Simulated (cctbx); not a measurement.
# Accept or mend?

Cell a = 7.7940 Å, b = 7.7940 Å, c = 5.5760 Å, α = 90.00°, β = 90.00°, γ = 120.00°; space group P6_3/mcm (no. 193).

The data are simulated with cctbx, not measured: synchrotron X-rays, λ = 0.6889 Å, to d = 0.77 Å, 80 % of the full sphere, strongest reflection 20000 counts, noise from counting, a 6 % proportional error and a noise floor of 4 counts (s.d.); no absorption.

An isotropic refinement with weights 1/σ² prints:

```text
Rint 0.050, 143 unique reflections to 0.77 A
cycle     R1     wR2    GooF  max shift (A)
   1  0.2100  0.5782  24.608   0.09677
   2  0.0112  0.0243   1.034   0.00017
final R1 0.0112 wR2 0.0243 GooF 1.033  parameters 6  data/parameter 23.8
atom        x        y        z      Ueq    occ   su(xyz)  su(Uiso or U11)
Nb1    0.74469  0.74469  0.75000   0.0063  1.000  0.00005  0.0001
Nb2    0.33333  0.66667  0.00000   0.0081  1.000  0.00000  0.0001
Ge1    0.39796  0.39796  0.75000   0.0081  1.000  0.00006  0.0001
P1     0.00000  0.00000  0.00000   0.0086  1.000  0.00000  0.0003
difference map: max 0.39 min -0.50 rms 0.14
Q1    0.1767  0.4494  0.7500   12    0.41  1.45 A from Nb1
Q2    0.0732  0.1511  0.2500   12    0.40  1.23 A from Nb1
Q3    0.0000  0.1508  0.1016   12    0.38  1.30 A from P1
Q4    0.0000  0.3119  0.7500    6    0.35  0.44 A from Nb1
Q5    0.1619  0.4267  0.5894   24    0.34  1.58 A from Nb1
Q6    0.0000  0.4267  0.6033   12    0.34  1.57 A from Nb1
```

Q: Accept it or mend it, and why?

It can stand. The set-up had a fault (start far from the minimum), but the refinement still reached the right minimum: R1 = 0.0112, wR2 = 0.0243, GooF = 1.03 against R1 = 0.0112, wR2 = 0.0243, GooF = 1.03 for the right model.

The compound is Nb5Ge3P. The right model at the same level gives:

```text
Rint 0.050, 143 unique reflections to 0.77 A
cycle     R1     wR2    GooF  max shift (A)
   1  0.1449  0.3587  15.265   0.04900
   2  0.0112  0.0243   1.033   0.00001
final R1 0.0112 wR2 0.0243 GooF 1.033  parameters 6  data/parameter 23.8
atom        x        y        z      Ueq    occ   su(xyz)  su(Uiso or U11)
Nb1    0.74469  0.74469  0.75000   0.0063  1.000  0.00005  0.0001
Nb2    0.33333  0.66667  0.00000   0.0081  1.000  0.00000  0.0001
Ge1    0.39796  0.39796  0.75000   0.0081  1.000  0.00006  0.0001
P1     0.00000  0.00000  0.00000   0.0086  1.000  0.00000  0.0003
difference map: max 0.39 min -0.50 rms 0.14
Q1    0.1767  0.4494  0.7500   12    0.41  1.45 A from Nb1
Q2    0.0732  0.1511  0.2500   12    0.40  1.23 A from Nb1
Q3    0.0000  0.1508  0.1016   12    0.38  1.30 A from P1
Q4    0.0000  0.3119  0.7500    6    0.35  0.44 A from Nb1
Q5    0.1619  0.4267  0.5894   24    0.34  1.58 A from Nb1
Q6    0.0000  0.4267  0.6033   12    0.34  1.57 A from Nb1
```

The model is made up (kin elements in a known structure type, no relaxation), so it says nothing on whether the phase exists.

Wall times of the underlying runs (cctbx, Nb5Ge3P), all on 1 thread of Arm Neoverse N1, shared host:

| run | wall time |
| --- | --- |
| refinement | 0.51 s |
| refinement (altered settings) | 0.5 s |

[Middle refinement cycles are left out of these outputs.]

[Logs are printed without paths, hosts, clocks, repeated set-up lines and the standing remarks that a program may print on its own settings, such as how far it seeks lower states.]
